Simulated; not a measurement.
**LiCl (001) on Cu(100): work function and capacitance**

Aim: how a film of LiCl (001) changes the work function of Cu(100), and how thick it looks to a field.

Calculated with an electronic-structure code; plane-wave DFT, PBE-D3(BJ), built-in PAW.

## 1. Starting point

The cell holds 8 atoms: 8 Cu. Its edges and angles: a = 3.635 Å, b = 3.635 Å, c = 23.386 Å, α = 90.0°, β = 90.0°, γ = 90.0°. Vacuum lies along c.

## 2. The bare metal

The metal alone, strained to the film's lattice, gives the work function from which the change is counted. The dipole correction removes the false field that a one-sided slab makes across the periodic vacuum, so each face gets a flat vacuum level of its own.

input.yaml reads:

```yaml
crystal:
  lattice:
    - [3.63452886, 0.0, 0.0]
    - [0.0, 3.63452886, 0.0]
    - [0.0, 0.0, 23.3857442333]
  atoms:
    - { symbol: Cu, position: [0.0, 0.5, 0.3848498431] }
    - { symbol: Cu, position: [0.5, 0.0, 0.3848498431] }
    - { symbol: Cu, position: [0.0, 0.0, 0.4616166144] }
    - { symbol: Cu, position: [0.5, 0.5, 0.4616166144] }
    - { symbol: Cu, position: [0.0, 0.5, 0.5383833856] }
    - { symbol: Cu, position: [0.5, 0.0, 0.5383833856] }
    - { symbol: Cu, position: [0.0, 0.0, 0.6151501569] }
    - { symbol: Cu, position: [0.5, 0.5, 0.6151501569] }
kpoints:
  mp_grid: { grid: [10, 10, 1] }
hamiltonian:
  xc: pbe
  dispersion: d3bj
scf:
  occupations: { method: fermi_dirac, width: 0.1 }
  convergence: { dr2_threshold: 1.0e-09 }
efield:
  axis: 3
  dipole_correction: true
  ramp_position: 0.97
  ramp_width: 0.06
relax:
  f_tol: 0.01
  max_steps: 90
  constraints: [{ sites: [0, 1, 2, 3] }]
output:
  write_potential: true
  write_density: true
  volumetric_format: npy
```

The run is started by

```
dft run input.yaml --threads 4 --pin off --max-ram 12288MiB --backend cpu --events-out ev --progress --plain --runs-dir out
```

Numbers of over 12 decimals in the logs are rounded to 6 here.

The program printed:

```text
Engine: dft, aarch64-unknown-linux-gnu
Pseudopotentials: kind: paw
Pseudopotential: Cu, paw, valence charge 19, recommended cutoff 420 eV (normal), Cu.paw
Functional definition: PBE
  parameter kappa = 0.804
  parameter beta = 0.066725
  exchange = pbe_x(kappa = kappa, mu = beta*pi^2/3)
  correlation = pbe_c(beta = beta)
Crystal: 8 atoms, lattice volume = 308.921 Å³
Basis set: ecut = 420 eV, 6007 PW (Γ), exchange–correlation on 50×50×320 points (8 copies of the dense FFT grid, shifted against one another)
Bands: 92, of which v1, the nominal top of the filled ones, is band 76 counted from 1 (75 counted from 0)
Symmetry: 16 space group operations
k-points: 21 of 100
Non-local potential: Cu, projectors of the file, l = 0: 3, l = 1: 2, l = 2: 3, l = 3: 1
PAW form: soft (Blöchl's): semilocal exchange-correlation on the pseudo side does not see the compensation charge
PAW one-centre angular grid: Cu, 590 points (default); XC on 64 Gauss nodes
Initial density: superposition of atomic densities (neutral atoms: chi_scale 0, normalization atom), corrected by the library's trained network
Initial wavefunctions: pseudopotential atomic-orbital guess
Functional: x = pbe(κ = 0.804, μ = 0.219515), c = pbe(β = 0.066725)
SCF iter   1: F=—  HF=-53002.169557 eV  |F-HF|=—  |Δ(HF+E_count)|=         —  Δρ=1.50e-3  dr2=2.34e-2  ethr=1.77e-3  p=-0.000 e·Å  D=-1.22e-13 V/Å  ΔV_dip=0.00 eV  dr2_dipole=1.21e-7  V_vac-E_F(+/−)=4.48/4.48 eV  ⟨swp⟩=7.7  Hψ=8096  notcnv=0  defer=52
efield: sawtooth ramp at fractional position 0.9700 (set: `efield.ramp_position`, or a place that a band, a saddle search or an elastic batch's reference lends), width 0.0600; the density the first Hamiltonian is built on has a dipole p = -0.000 e·Å; the dipole correction subtracts the counter field D = -1.22e-13 V/Å, which shifts the + side's vacuum level by +0.00 eV against the − side's; the planar-averaged density in the ramp window peaks in size at 3.1e-5 e/Å³
preconditioner: auto → LDOS  [metal: Δε(μ)=0.058 eV  Ē_g=7.943 eV  σ=0.100 eV  W_gap=0.14  n_scr=70 (ndim 8)  ℏωp=19.8 eV  f_vac=0.640  D(μ)=2.32/eV (n_scr^D=8)  β→1.0]
SCF iter   2: F=—  HF=-53002.188435 eV  |F-HF|=—  |Δ(HF+E_count)|=   1.89e-2  Δρ=4.22e-3  dr2=3.76e-2  ethr=1.54e-5  p=0.000 e·Å  D=2.27e-6 V/Å  ΔV_dip=-0.00 eV  dr2_dipole=8.64e-8  V_vac-E_F(+/−)=4.57/4.57 eV  ⟨swp⟩=2.9  Hψ=4336  notcnv=0  defer=122
SCF iter   3: F=—  HF=-53002.184492 eV  |F-HF|=—  |Δ(HF+E_count)|=   3.94e-3  Δρ=3.18e-3  dr2=1.74e-2  ethr=1.54e-5  p=-0.000 e·Å  D=-4.04e-6 V/Å  ΔV_dip=0.00 eV  dr2_dipole=8.27e-8  V_vac-E_F(+/−)=4.57/4.57 eV  ⟨swp⟩=2.0  Hψ=3581  notcnv=0  defer=122
SCF iter   4: F=—  HF=-53002.180165 eV  |F-HF|=—  |Δ(HF+E_count)|=   4.33e-3  Δρ=2.60e-4  dr2=1.29e-4  ethr=1.15e-5  p=0.000 e·Å  D=1.53e-5 V/Å  ΔV_dip=-0.00 eV  dr2_dipole=4.68e-9  V_vac-E_F(+/−)=4.55/4.55 eV  ⟨swp⟩=2.0  Hψ=2672  notcnv=0  defer=122
SCF iter   5: F=—  HF=-53002.180152 eV  |F-HF|=—  |Δ(HF+E_count)|=   1.29e-5  Δρ=3.06e-4  dr2=1.92e-4  ethr=8.51e-8  p=-0.000 e·Å  D=-1.39e-5 V/Å  ΔV_dip=0.00 eV  dr2_dipole=1.20e-8  V_vac-E_F(+/−)=4.55/4.55 eV  ⟨swp⟩=3.0  Hψ=4158  notcnv=0  defer=121
SCF iter   6: F=—  HF=-53002.180121 eV  |F-HF|=—  |Δ(HF+E_count)|=   3.13e-5  Δρ=1.26e-4  dr2=3.09e-5  ethr=8.51e-8  p=0.000 e·Å  D=8.53e-6 V/Å  ΔV_dip=-0.00 eV  dr2_dipole=1.08e-8  V_vac-E_F(+/−)=4.55/4.55 eV  ⟨swp⟩=2.0  Hψ=2880  notcnv=0  defer=121
SCF iter   7: F=—  HF=-53002.180118 eV  |F-HF|=—  |Δ(HF+E_count)|=   2.45e-6  Δρ=2.70e-5  dr2=1.82e-6  ethr=2.03e-8  p=0.000 e·Å  D=1.04e-6 V/Å  ΔV_dip=-0.00 eV  dr2_dipole=9.88e-10  V_vac-E_F(+/−)=4.55/4.55 eV  ⟨swp⟩=2.0  Hψ=2657  notcnv=0  defer=121
SCF iter   8: F=—  HF=-53002.179824 eV  |F-HF|=—  |Δ(HF+E_count)|=   2.95e-4  Δρ=1.36e-5  dr2=4.61e-7  ethr=1.20e-9  p=0.000 e·Å  D=2.85e-6 V/Å  ΔV_dip=-0.00 eV  dr2_dipole=3.06e-9  V_vac-E_F(+/−)=4.56/4.56 eV  ⟨swp⟩=2.0  Hψ=2797  notcnv=0  defer=118
SCF iter   9: F=—  HF=-53002.179824 eV  |F-HF|=—  |Δ(HF+E_count)|=   1.10e-7  Δρ=7.52e-6  dr2=1.28e-7  ethr=3.03e-10  p=-0.000 e·Å  D=-9.09e-7 V/Å  ΔV_dip=0.00 eV  dr2_dipole=5.10e-10  V_vac-E_F(+/−)=4.56/4.56 eV  ⟨swp⟩=2.0  Hψ=2793  notcnv=0  defer=118
SCF iter  10: F=—  HF=-53002.179824 eV  |F-HF|=—  |Δ(HF+E_count)|=   1.54e-7  Δρ=2.16e-6  dr2=9.94e-9  ethr=8.42e-11  p=0.000 e·Å  D=4.95e-7 V/Å  ΔV_dip=-0.00 eV  dr2_dipole=2.61e-14  V_vac-E_F(+/−)=4.56/4.56 eV  ⟨swp⟩=2.0  Hψ=2714  notcnv=0  defer=118
SCF iter  11: F=—  HF=-53002.179824 eV  |F-HF|=—  |Δ(HF+E_count)|=   3.09e-9  Δρ=1.38e-6  dr2=4.25e-9  ethr=6.54e-12  p=-0.000 e·Å  D=-2.93e-7 V/Å  ΔV_dip=0.00 eV  dr2_dipole=4.49e-12  V_vac-E_F(+/−)=4.56/4.56 eV  ⟨swp⟩=2.5  Hψ=3200  notcnv=0  defer=118
SCF iter  12: F=-53002.179824 eV  HF=-53002.179824 eV  |F-HF|=7.01e-9  |Δ(HF+E_count)|=   5.31e-9  Δρ=4.89e-7  dr2=6.47e-10  ethr=1.00e-12  p=0.000 e·Å  D=7.59e-8 V/Å  ΔV_dip=-0.00 eV  dr2_dipole=8.58e-13  V_vac-E_F(+/−)=4.56/4.56 eV  ⟨swp⟩=6.8  Hψ=11600  notcnv=0
SCF 1 converged in 12 iterations: F = -53002.179824 eV  dr2 = 6.47e-10
  greatest PAW one-centre occupation: 1.000 electrons in one spin orbital (limit 2), on the Cu atom at site 7 (counted from 0), in its partial waves of l = 0
relax step   1: F+E_penalty+E_count = -53002.17982399 eV  Δ(F+E_penalty+E_count) = +0.000e0 eV  max|allowed force component| = 2.828e-1 eV/Å  Δτ_max = 0.0000 Å  (12 SCF iters, accepted)
Initial density: handed on by an earlier stage of this run
Initial wavefunctions: those handed on with the density
iter 1 solved again at ethr=9.03e-6 eV; its pass at ethr=3.10e-3 eV (dr2=1.37e-2 eV) is discarded
SCF iter   1: F=—  HF=-53002.199244 eV  |F-HF|=—  |Δ(HF+E_count)|=         —  Δρ=2.63e-3  dr2=1.28e-2  ethr=9.03e-6  p=-0.000 e·Å  D=-1.48e-6 V/Å  ΔV_dip=0.00 eV  dr2_dipole=3.71e-4  V_vac-E_F(+/−)=4.55/4.55 eV  ⟨swp⟩=2.1  Hψ=6264  notcnv=0  defer=140
efield: sawtooth ramp at fractional position 0.9700 (set: `efield.ramp_position`, or a place that a band, a saddle search or an elastic batch's reference lends), width 0.0600; the density the first Hamiltonian is built on has a dipole p = -0.000 e·Å; the dipole correction subtracts the counter field D = -1.48e-6 V/Å, which shifts the + side's vacuum level by +0.00 eV against the − side's; the planar-averaged density in the ramp window peaks in size at 2.4e-5 e/Å³
preconditioner: auto → LDOS  [metal: Δε(μ)=0.028 eV  Ē_g=8.028 eV  σ=0.100 eV  W_gap=0.07  n_scr=70 (ndim 8)  ℏωp=19.8 eV  f_vac=0.641  D(μ)=2.30/eV (n_scr^D=8)  β→1.0]
[...]
SCF iter  11: F=—  HF=-53002.203030 eV  |F-HF|=—  |Δ(HF+E_count)|=   1.22e-8  Δρ=1.50e-6  dr2=5.21e-9  ethr=1.94e-11  p=0.002 e·Å  D=1.15e-3 V/Å  ΔV_dip=-0.03 eV  dr2_dipole=1.62e-11  V_vac-E_F(+/−)=4.53/4.56 eV  ⟨swp⟩=2.0  Hψ=2606  notcnv=0  defer=138
SCF iter  12: F=—  HF=-53002.203030 eV  |F-HF|=—  |Δ(HF+E_count)|=   5.71e-8  Δρ=7.67e-7  dr2=1.01e-9  ethr=3.43e-12  p=0.002 e·Å  D=1.15e-3 V/Å  ΔV_dip=-0.03 eV  dr2_dipole=5.14e-11  V_vac-E_F(+/−)=4.53/4.56 eV  ⟨swp⟩=2.2  Hψ=2748  notcnv=0  defer=138
SCF iter  13: F=-53002.203030 eV  HF=-53002.203030 eV  |F-HF|=2.11e-10  |Δ(HF+E_count)|=   1.36e-8  Δρ=1.32e-7  dr2=3.93e-11  ethr=1.00e-12  p=0.002 e·Å  D=1.15e-3 V/Å  ΔV_dip=-0.03 eV  dr2_dipole=1.84e-12  V_vac-E_F(+/−)=4.53/4.56 eV  ⟨swp⟩=8.0  Hψ=11231  notcnv=0
SCF 3 converged in 13 iterations: F = -53002.203030 eV  dr2 = 3.93e-11
relax step   3: F+E_penalty+E_count = -53002.20303009 eV  Δ(F+E_penalty+E_count) = -8.345e-3 eV  max|allowed force component| = 1.066e-2 eV/Å  Δτ_max = 0.0571 Å  (13 SCF iters, accepted)
SCF iter   1: F=—  HF=-53002.203424 eV  |F-HF|=—  |Δ(HF+E_count)|=         —  Δρ=1.50e-4  dr2=3.73e-5  ethr=3.45e-7  p=0.002 e·Å  D=1.15e-3 V/Å  ΔV_dip=-0.03 eV  dr2_dipole=7.47e-7  V_vac-E_F(+/−)=4.53/4.56 eV  ⟨swp⟩=2.5  Hψ=3500  notcnv=0  defer=138
efield: sawtooth ramp at fractional position 0.9700 (set: `efield.ramp_position`, or a place that a band, a saddle search or an elastic batch's reference lends), width 0.0600; the density the first Hamiltonian is built on has a dipole p = 0.002 e·Å; the dipole correction subtracts the counter field D = 1.15e-3 V/Å, which shifts the + side's vacuum level by -0.03 eV against the − side's; the planar-averaged density in the ramp window peaks in size at 2.1e-5 e/Å³
preconditioner: auto → LDOS  [metal: Δε(μ)=0.057 eV  Ē_g=8.059 eV  σ=0.100 eV  W_gap=0.14  n_scr=70 (ndim 8)  ℏωp=19.8 eV  f_vac=0.643  D(μ)=2.29/eV (n_scr^D=8)  β→1.0]
SCF iter   2: F=—  HF=-53002.203392 eV  |F-HF|=—  |Δ(HF+E_count)|=   3.22e-5  Δρ=2.17e-4  dr2=9.13e-5  ethr=2.45e-8  p=0.002 e·Å  D=1.22e-3 V/Å  ΔV_dip=-0.03 eV  dr2_dipole=5.42e-7  V_vac-E_F(+/−)=4.53/4.56 eV  ⟨swp⟩=2.6  Hψ=3814  notcnv=0  defer=138
SCF iter   3: F=—  HF=-53002.203400 eV  |F-HF|=—  |Δ(HF+E_count)|=   7.65e-6  Δρ=1.82e-4  dr2=6.40e-5  ethr=2.45e-8  p=0.002 e·Å  D=1.08e-3 V/Å  ΔV_dip=-0.03 eV  dr2_dipole=1.31e-6  V_vac-E_F(+/−)=4.53/4.56 eV  ⟨swp⟩=2.7  Hψ=3516  notcnv=0  defer=138
SCF iter   4: F=—  HF=-53002.203384 eV  |F-HF|=—  |Δ(HF+E_count)|=   1.57e-5  Δρ=7.63e-5  dr2=1.11e-5  ethr=2.45e-8  p=0.002 e·Å  D=1.08e-3 V/Å  ΔV_dip=-0.03 eV  dr2_dipole=2.66e-8  V_vac-E_F(+/−)=4.53/4.56 eV  ⟨swp⟩=2.0  Hψ=2528  notcnv=0  defer=138
SCF iter   5: F=—  HF=-53002.203056 eV  |F-HF|=—  |Δ(HF+E_count)|=   3.28e-4  Δρ=1.92e-5  dr2=6.86e-7  ethr=7.32e-9  p=0.002 e·Å  D=1.11e-3 V/Å  ΔV_dip=-0.03 eV  dr2_dipole=7.08e-9  V_vac-E_F(+/−)=4.53/4.56 eV  ⟨swp⟩=2.0  Hψ=2534  notcnv=0  defer=138
SCF iter   6: F=—  HF=-53002.203056 eV  |F-HF|=—  |Δ(HF+E_count)|=   1.48e-7  Δρ=3.45e-6  dr2=2.70e-8  ethr=4.52e-10  p=0.002 e·Å  D=1.11e-3 V/Å  ΔV_dip=-0.03 eV  dr2_dipole=1.09e-9  V_vac-E_F(+/−)=4.53/4.56 eV  ⟨swp⟩=2.1  Hψ=2885  notcnv=0  defer=138
SCF iter   7: F=—  HF=-53002.203056 eV  |F-HF|=—  |Δ(HF+E_count)|=   8.72e-8  Δρ=2.17e-6  dr2=1.00e-8  ethr=1.78e-11  p=0.002 e·Å  D=1.11e-3 V/Å  ΔV_dip=-0.03 eV  dr2_dipole=2.94e-10  V_vac-E_F(+/−)=4.53/4.56 eV  ⟨swp⟩=2.4  Hψ=3422  notcnv=0  defer=138
SCF iter   8: F=—  HF=-53002.203056 eV  |F-HF|=—  |Δ(HF+E_count)|=   1.37e-8  Δρ=8.50e-7  dr2=1.55e-9  ethr=6.61e-12  p=0.002 e·Å  D=1.11e-3 V/Å  ΔV_dip=-0.03 eV  dr2_dipole=2.40e-11  V_vac-E_F(+/−)=4.53/4.56 eV  ⟨swp⟩=2.0  Hψ=2552  notcnv=0  defer=138
SCF iter   9: F=-53002.203056 eV  HF=-53002.203056 eV  |F-HF|=1.10e-9  |Δ(HF+E_count)|=   5.86e-9  Δρ=2.05e-7  dr2=1.15e-10  ethr=1.00e-12  p=0.002 e·Å  D=1.11e-3 V/Å  ΔV_dip=-0.03 eV  dr2_dipole=4.73e-12  V_vac-E_F(+/−)=4.53/4.56 eV  ⟨swp⟩=8.1  Hψ=10928  notcnv=0
SCF 4 converged in 9 iterations: F = -53002.203056 eV  dr2 = 1.15e-10
relax step   4: F+E_penalty+E_count = -53002.20305610 eV  Δ(F+E_penalty+E_count) = -2.601e-5 eV  max|allowed force component| = 6.412e-5 eV/Å  Δτ_max = 0.0024 Å  (9 SCF iters, accepted)
NSCF: frozen V_eff on 21 k-points
the search or the solves at the SCF's close seem to have found levels that the self-consistency loop had missed (the run counts 1). By its estimate they hold under 1e-12 electrons; where the run keeps them, the occupations were computed again with them
WARN: The output density's exchange-correlation potential varies sharply where the density is thin. Do not read a vacuum level from v_tot or v_xc, or from such a field of the output density. On a cell that repeats whose density bears no net charge and no dipole along the vacuum's axis use v_es (v_loc + v_h of the components); under efield.dipole_correction with no amplitude use v_es + v_field, which holds any externa [...]
SCF converged after 9 iterations
Free energy (F): -53002.203056 eV
Harris-Foulkes:  -53002.203056 eV  (|F-HF|=1.10e-9)
Internal energy: -53002.124425 eV  (E = F + TS)
E sigma→0 (E₀):  -53002.163741 eV
Entropy (-TS):   -0.078631 eV (-9.829 meV/atom)
Fermi energy:    2.020034 eV
Dipole field:    D = 0.001114 V/Å  (p = 0.001902 e·Å, saw-weighted, corrected)
Work function:   Φ+ = 4.5304 eV   Φ− = 4.5564 eV
Levels:          The Fermi level and band energies are counted from a zero that moves with the ramp; work functions are not
--- Per-component energies (eV) ---
  E_band       = -5082.817693
  E_kinetic    = 2397.402851
  E_local      = -339078.339598  (includes V_loc(G=0)·N_el)
  E_nonlocal   = 3134.519072
  E_hartree    = 166511.078718
  E_xc         = -710.460848
  E_vxc        = -916.260669  (∫ρ·V_xc dr)
  E_paw        = -13317.875508  (= ΣΔE_a)
  E_vpaw       = -3642.305066  (= ΣTr[D̂ρ^β])
  E_aug_tail   = 0.002241  (compensation charges beyond the density's cutoff)
  E_efield     = 0.000001  (sawtooth field / dipole correction)
  E_vefield    = 0.004954  (∫n·V_field dr)
  E_ewald      = 128064.790797
  E_disp       = -3.242152  (pairwise vdW)
  E_smearing   = -0.078631  (= −TS)
  E_closure    = -0.000000  (closes the sum)
  Σ components = -53002.203056   (vs F -53002.203056, Δ=0.00e0)
--- Forces (eV/Å), atoms counted from 1 ---
  atom   1  Cu    -0.00000000     0.00000000     0.27830076
  atom   2  Cu    -0.00000000    -0.00000000     0.27830076
  atom   3  Cu    -0.00000000    -0.00000000    -0.27838283
  atom   4  Cu     0.00000000    -0.00000000    -0.27838283
  atom   5  Cu    -0.00000000     0.00000000     0.00001407
  atom   6  Cu    -0.00000000     0.00000000     0.00001407
  atom   7  Cu     0.00000000     0.00000000     0.00006412
  atom   8  Cu     0.00000000     0.00000000     0.00006412
  max |Σ_I F_I| component: 7.76e-6 eV/Å
--- Band table (eV; the first three rows and the last of 21) ---
  k-point 0: bands = [... 72 lower, 0.5934, 0.9036, 0.9562, 1.6668, 3.3470, 4.3297, 4.3297, 6.3923, ... 12 higher]
  k-point 1: bands = [... 72 lower, 0.5906, 0.8211, 0.8793, 1.8724, 3.5803, 3.5890, 4.5918, 5.6785, ... 12 higher]
  k-point 2: bands = [... 72 lower, 0.6297, 0.6605, 0.7282, 2.2467, 2.3749, 4.0826, 4.1797, 5.2801, ... 12 higher]
  k-point 20: bands = [... 72 lower, 1.6580, 1.6580, 1.6725, 1.6725, 1.9258, 1.9258, 1.9743, 1.9743, ... 12 higher]
--- Relaxed structure (4 steps of the walk, 4 accepted, 0 SCFs on fresh bases) ---
  F+E_penalty+E_count = -53002.20305610 eV   max|allowed force component| = 6.412e-5 eV/Å
  atoms:
    - { symbol: Cu, position: [0.0, 0.5, 0.384850] }
    - { symbol: Cu, position: [0.5, 0.0, 0.384850] }
    - { symbol: Cu, position: [0.0, 0.0, 0.461617] }
    - { symbol: Cu, position: [0.5, 0.5, 0.461617] }
    - { symbol: Cu, position: [0, 0.5, 0.537388] }
    - { symbol: Cu, position: [0.5, 0, 0.537388] }
    - { symbol: Cu, position: [0, 0, 0.611144] }
    - { symbol: Cu, position: [0.5, 0.5, 0.611144] }
```

Elapsed: 79 s, on 4 threads of Arm Neoverse V1, shared host; peak memory 1.1 GiB.

Step by step:

| step | energy less that of the first step (eV) | largest force component (eV/Å) |
| --- | --- | --- |
| 1 | 0.0000 | 0.2828 |
| 2 | -0.0149 | 0.1763 |
| 3 | -0.0232 | 0.0107 |
| 4 | -0.0232 | 0.0001 |

Forces are held to the 16 operations that the run works with; a distortion that breaks them can't arise in this run.

The atoms that moved most (Å):

| atom | dx | dy | dz | length |
| --- | --- | --- | --- | --- |
| Cu7 | 0.000 | 0.000 | -0.094 | 0.094 |
| Cu8 | 0.000 | 0.000 | -0.094 | 0.094 |
| Cu5 | 0.000 | 0.000 | -0.023 | 0.023 |
| Cu6 | 0.000 | 0.000 | -0.023 | 0.023 |

This step gave:

```
energy at zero smearing        : -53002.1637 eV
work function, upper face      : 4.530 eV
work function, lower face      : 4.556 eV
dipole along the normal        : 0.001902 e·Å
step between the vacuum levels : -0.02607 eV
```

Running mean over 1.795 and then 2.57 Å of the planar mean; the ramp of the sawtooth is left out. Table of electron's electrostatic potential energy less the Fermi level by z:

| z (Å) | electron's electrostatic potential energy less the Fermi level (eV) |
| --- | --- |
| 3.0 | 4.56 |
| 3.5 | 4.56 |
| 4.0 | 4.56 |
| 4.5 | 4.55 |
| 5.0 | 4.54 |
| 5.5 | 4.51 |
| 6.0 | 4.41 |
| 6.5 | 3.98 |
| 7.0 | 2.77 |
| 7.5 | 0.684 |
| 8.0 | -1.77 |
| 8.5 | -4.22 |
| 9.0 | -6.44 |
| 9.5 | -7.94 |
| 10.0 | -8.55 |
| 10.5 | -8.73 |
| 11.0 | -8.82 |
| 11.5 | -8.88 |
| 12.0 | -8.97 |
| 12.5 | -9.06 |
| 13.0 | -9.02 |
| 13.5 | -8.73 |
| 14.0 | -7.76 |
| 14.5 | -5.82 |
| 15.0 | -3.33 |
| 15.5 | -0.776 |
| 16.0 | 1.60 |
| 16.5 | 3.37 |
| 17.0 | 4.21 |
| 17.5 | 4.44 |
| 18.0 | 4.51 |
| 18.5 | 4.52 |
| 19.0 | 4.53 |
| 19.5 | 4.53 |
| 20.0 | 4.53 |

The relaxation took 4 steps and lowered the energy by 0.023 eV; the largest force on the free atoms ends at 6.4e-5 eV/Å.

The work function of the upper face is 4.53 eV.

[end of part 1 of 5]

[Logs are printed without paths, hosts, clocks, repeated set-up lines and the standing remarks that a program may print on its own settings, such as how far it seeks lower states.]

[Hosts, paths, dates, database ids (printed as entryN), source tags and the programs' standing remarks are cut or masked in the printed files.]

[Maps of the electrostatic potential energy from the program leave out the sawtooth potential of an applied field or a dipole correction, so their vacuum need not be flat; planar profiles and work functions include it.]
